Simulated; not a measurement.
# BPd3C (built on the sites of a database entry of AlPt3C): phonon inputs changed

Wanted: the effect of changed and faulty phonon settings on BPd3C (built on the sites of a database entry of AlPt3C).

Program: an electronic-structure code. Level of theory: DFT PBEsol, scalar-relativistic, plane waves, PAW. Results are calculated unless marked as measured.

Most raw output is cut from this account.

The structure was built from a prototype and need not be the compound's stable phase.

### Step 1. The starting structure

Symmetry: Pm-3m, No. 221, cubic system. Conventional cell: a = 4.004 Å, b = 4.004 Å, c = 4.004 Å, α = 90.00°, β = 90.00°, γ = 90.00°. Nearest to B lie 12 Pd at 2.83 Å. Nearest to Pd lie 2 C at 2.00 Å and 8 Pd at 2.83 Å and 4 B at 2.83 Å. C has 6 Pd at 2.00 Å nearest. Farther neighbours are not listed.

### Step 2. Modes at Γ

The cell comes from relaxations at this level that are not shown. The zone centre comes first: it holds the modes that light can see, as far as symmetry allows. No field response is asked, since the mesh shows no gap.

Contents of input.yaml:

```yaml
crystal:
  lattice:
    - [4.0038716247, 0.0, 0.0]
    - [0.0, 4.0038716247, 0.0]
    - [0.0, 0.0, 4.0038716247]
  atoms:
    - { symbol: B, position: [0.0, 0.0, 0.0] }
    - { symbol: Pd, position: [0.0, 0.5, 0.5] }
    - { symbol: Pd, position: [0.5, 0.0, 0.5] }
    - { symbol: Pd, position: [0.5, 0.5, 0.0] }
    - { symbol: C, position: [0.5, 0.5, 0.5] }
kpoints:
  mp_grid: { grid: [8, 8, 8] }
hamiltonian:
  xc: pbesol
scf:
  occupations: { method: methfessel_paxton, width: 0.15 }
output:
  eigenvalues: true
phonons:
  method: dfpt
```

The run is started by

```console
> dft run input.yaml --threads 8 --pin off --max-ram 14336MiB --backend cpu --events-out ev --progress --plain --runs-dir out
```

Wall time 20 s (8 threads of Arm Neoverse V2, shared host); peak memory 1.2 GiB.

Numbers from this step:

* volume per atom: 12.84 Å³
* gap on the k-mesh: 0 eV
* sum-rule residual before enforcement: 8.70e-5 eV/Å²
* point group: m-3m
* highest optical mode at the zone centre (no LO-TO term): 453.4 cm⁻¹
* lowest optical zone-centre mode: -294.9 cm⁻¹

Patterns of degenerate modes are one choice out of their space. Modes at Γ, with each element's share of the kinetic energy (negative means imaginary):

```csv
mode,frequency (cm⁻¹),symmetry,B %,Pd %,C %
1,-294.9,T1u,84,12,4
2,-294.9,T1u,84,12,4
3,-294.9,T1u,84,12,4
4,-98.1,T2u,0,100,0
5,-98.1,T2u,0,100,0
6,-98.1,T2u,0,100,0
7,0.0,acoustic,3,93,4
8,0.0,acoustic,3,93,4
9,0.0,acoustic,3,93,4
10,57.1,T1u,12,68,20
11,57.1,T1u,12,68,20
12,57.1,T1u,12,68,20
13,453.4,T1u,0,26,73
14,453.4,T1u,0,26,73
15,453.4,T1u,0,26,73
```

Displacements in mode 2 (-294.9 cm⁻¹), the largest set to 1:
```
B1   1.00  0.17 -0.68
Pd2  0.04 -0.01  0.06
Pd3 -0.08  0.01  0.06
Pd4 -0.08 -0.01 -0.03
C5   0.20  0.03 -0.13
```

Displacements in mode 4 (-98.1 cm⁻¹), the largest set to 1:
```
B1   0.00  0.00  0.00
Pd2  0.00 -0.13  1.00
Pd3  0.23  0.00 -1.00
Pd4 -0.23  0.13  0.00
C5   0.00  0.00  0.00
```

Before it was imposed, the acoustic sum rule was missed by 8.7e-5 eV/Å². Small misses are needed for a sound result but don't prove that mesh and cutoff are converged. The lowest optical mode is imaginary, 294.9i cm⁻¹, so the energy falls along it.

### Step 3. The dispersion

Stability and thermal properties need the whole zone. Linear response on a 2×2×2 q mesh gives force constants as far as a supercell of that size would.

input.yaml, as its differences from that of step 2:

```diff
@@ -21 +21,8 @@
   method: dfpt
+  qmesh: [2, 2, 2]
+  temperatures: { t_max: 1000, t_step: 50 }
+  qpath:
+    path:
+      - [[0.0, 0.0, 0.0], [0.0, 0.5, 0.0], [0.5, 0.5, 0.0], [0.0, 0.0, 0.0], [0.5, 0.5, 0.5], [0.0, 0.5, 0.0]]
+      - [[0.5, 0.5, 0.5], [0.5, 0.5, 0.0]]
+    npoints: 10
```

The job ended after 91 s (8 threads; peak memory 1.1 GiB; 11 min of CPU time).

Numbers from this step:

| Quantity | Value |
| --- | --- |
| sum-rule residual before enforcement | 6.26e-5 eV/Å² |
| lowest frequency on the path | -294.9 cm⁻¹ |
| highest frequency on the path or at a solved wavevector | 712.0 cm⁻¹ |
| lowest mode on the q mesh (acoustic modes at Γ apart) | -294.9 cm⁻¹ |

Frequencies (cm⁻¹) solved at each irreducible wavevector; negative means imaginary. Frequencies by wavevector, by row:

```
q in reciprocal lattice units  star  mode 1  mode 2  mode 3  mode 4  mode 13  mode 14  mode 15
                        0 0 0     1  -294.9  -294.9  -294.9   -98.1    453.4    453.4    453.4
                     0 0 -0.5     3  -280.5  -280.5  -161.1    -127    458.9    458.9    688.3
                  0 -0.5 -0.5     3  -272.5  -237.6  -237.6  -135.1    466.3    704.4    704.4
               -0.5 -0.5 -0.5     1  -252.9  -252.9  -252.9  -119.2      712      712      712
```

Symmetry leaves 4 wavevectors to solve. The lowest mode among them, the acoustic zeros apart, lies at Γ and is imaginary, 294.9i cm⁻¹, so the energy falls along it.

### Step 4. Test: the unrelaxed cell

The change under test: the unrelaxed cell. Away from rest the second derivatives are not those of a minimum. Against the base run the input also has a cap on SCF iterations.

input.yaml, as its differences from that of step 3:

```diff
@@ -2,5 +2,5 @@
   lattice:
-    - [4.0038716247, 0.0, 0.0]
-    - [0.0, 4.0038716247, 0.0]
-    - [0.0, 0.0, 4.0038716247]
+    - [4.1067, 0.0, 0.0]
+    - [0.0, 4.1067, 0.0]
+    - [0.0, 0.0, 4.1067]
   atoms:
@@ -17,2 +17,3 @@
   occupations: { method: methfessel_paxton, width: 0.15 }
+  max_iter: 90
 output:
```

Elapsed: 92 s, on 8 threads; peak memory 1.1 GiB.

The run finished. A setting was moved off its sound value on purpose, so it serves as a test and not as the result.

The fault put into the input: phonons at the unrelaxed input cell.

### Step 5. Test: SCF threshold 1e-07 eV

The change under test: SCF threshold 1e-07 eV. Left out, the threshold of a response run is 1e-10 eV or tighter, since second derivatives need a tighter ground state than energies do; the typed value is looser.

input.yaml, as its differences from that of step 4:

```diff
@@ -2,5 +2,5 @@
   lattice:
-    - [4.1067, 0.0, 0.0]
-    - [0.0, 4.1067, 0.0]
-    - [0.0, 0.0, 4.1067]
+    - [4.0038716247, 0.0, 0.0]
+    - [0.0, 4.0038716247, 0.0]
+    - [0.0, 0.0, 4.0038716247]
   atoms:
@@ -17,3 +17,3 @@
   occupations: { method: methfessel_paxton, width: 0.15 }
-  max_iter: 90
+  convergence: { dr2_threshold: 1.0e-07 }
 output:
```

Elapsed: 1.7 min, on 8 threads; peak memory 1.1 GiB.

This step gave:

```yaml
sum_rule_residual_before_enforcement: 0.001134 eV/Å²
```

Frequencies (cm⁻¹) solved at each irreducible wavevector; negative means imaginary. Frequencies by wavevector, by row:

(Unchanged from step 3.)

Patterns of degenerate modes are one choice out of their space. The modes at Γ (shares of kinetic energy by element, %) (negative means imaginary):

(Unchanged from step 2.)

With SCF threshold 1e-07 eV the modes on the same q mesh, paired by rank, move by less than 0.1 cm⁻¹.

### Step 6. What came out

| Property | Result |
| --- | --- |
| highest optical mode at the zone centre (no LO-TO term), base | 453 cm⁻¹ |
| lowest optical zone-centre mode, base | -295 cm⁻¹ |
| highest optical mode at the zone centre (no LO-TO term), SCF threshold 1e-07 eV | 453 cm⁻¹ |
| lowest optical zone-centre mode, SCF threshold 1e-07 eV | -295 cm⁻¹ |

What this shows: Of the tests that ran, the largest move (115.3 cm⁻¹) comes with the unrelaxed cell. With the unrelaxed cell the modes on the same q mesh, paired by rank, move by up to 115.3 cm⁻¹, and the result is not to be trusted. With SCF threshold 1e-07 eV the modes on the same q mesh, paired by rank, move by less than 0.1 cm⁻¹. The base run itself has imaginary modes: it ran to its end, but the structure is not a minimum. The q mesh stands for a supercell only 8.0 Å across, so branches between the solved wavevectors are rough. With no gap, or one that is small against the smearing, the frequencies hang on the k mesh and the smearing, most of all near Kohn anomalies. The phonon runs are without spin polarisation, although the cell has an odd electron count. A phonon run warned that its eigensolver left some bands unconverged in a pass. The starting cell was built on a prototype and not taken from a measurement, so the phase need not exist. These are harmonic frequencies at zero temperature: anharmonic shifts, linewidths and thermal expansion are left out.

[Logs are printed without paths, hosts, clocks, repeated set-up lines and the standing remarks that a program may print on its own settings, such as how far it seeks lower states.]

[Hosts, paths, dates, database ids (printed as entryN), source tags and the programs' standing remarks are cut or masked in the printed files.]
